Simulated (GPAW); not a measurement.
# CrCl3 monolayer: dipole along the normal against field, fitted and tested on a withheld row

System: CrCl3 monolayer, 6 Cl and 2 Cr in the cell. Cell as run: a = 6.050, b = 6.050, c = 16.679 Å, angles 90.0, 90.0, 120.0°, 8 atoms. From the study “Screening of a field by CrCl3 monolayer”.

Method: GPAW, PAW setups; layer in a repeated cell with vacuum, relaxation of atoms and in-plane cell; induced dipole against applied field (GPAW 26.7.0). Settings shared by all rows: cutoff 400 eV. The levels nearest the Fermi level on the mesh lie 1.75 eV apart, so the slab is gapped there: the smearing puts the Fermi level inside the gap, and from either face the ionisation energy is the work function plus 0.85 eV. Both are Kohn-Sham levels on the mesh, and semilocal gaps are too small, so the affinity tends to come out too large and the ionisation energy too small. One magnetic start was tried; another order may lie lower. The layer's cell and atoms come from the relaxation; spin-orbit coupling and temperature are left out.

The table, with one value held back:

```csv
field (V/Å),dipole along the normal (e·Å)
-0.2,-0.1424
-0.1,-0.0712
-0.05,-0.0356
0,0.0015
0.05,0.0356
0.1,0.0712
0.2,0.1424
0.3,?
```

Q: What dipole along the normal should the row at field = 0.3 V/Å hold? Fit a suitable law to the other rows.

**Law.** In a weak field the induced dipole is proportional to the field, so the points should lie on a straight line whose intercept is the permanent dipole. In symbols, p = c0 + c1 F, with dipole along the normal in e·Å.

**Fit.** Least squares on 7 rows: the means are -3.9651e-18 for F and 2.1429e-4 for the value; the sums about the means are Sxx = 0.105 and Sxy = 0.07476. So c1 = Sxy/Sxx = 0.712 and c0 = 2.1429e-4 − c1 × (-3.9651e-18) = 2.1429e-4.

```csv
field (V/Å),computed,fit,computed − fit
-0.2,-0.1424,-0.14219,-0.00021
-0.1,-0.0712,-0.07099,-0.00021
-0.05,-0.0356,-0.03539,-0.00021
0,0.0015,0.00021,0.00129
0.05,0.0356,0.03581,-0.00021
0.1,0.0712,0.07141,-0.00021
0.2,0.1424,0.14261,-0.00021
```

The slope, 0.712 e Å²/V, is the response of the cell; times 14.40 eV Å it is a polarisability volume α of 10.3 Å³. Over the cell's area of 31.7 Å², 4πα/A = 4.06 Å, which in a slab model is d (1 − 1/ε).

**Prediction.** At field = 0.3 V/Å the law predicts 0.21381 e·Å. The computed value is 0.2137 e·Å, 0.00011 below the prediction (0.1 % of it). The row lies beyond the fitted rows, so this is an extrapolation. The miss is smaller than the rms residual of the fit, 0.00052.

Wall times in the study that this comes from, which may hold more runs than are used here (GPAW, whole script, PBE, spin-polarised, CrCl3, 8 atoms, k-mesh 6×6, cutoff 400 eV): 8 runs, 2.8 to 8.7 min each, on 1 thread of Arm Neoverse V2, shared host.

[Logs are printed without paths, hosts, clocks, repeated set-up lines and the standing remarks that a program may print on its own settings, such as how far it seeks lower states.]

[Hosts, paths, dates, database ids (printed as entryN), source tags and the programs' standing remarks are cut or masked in the printed files.]
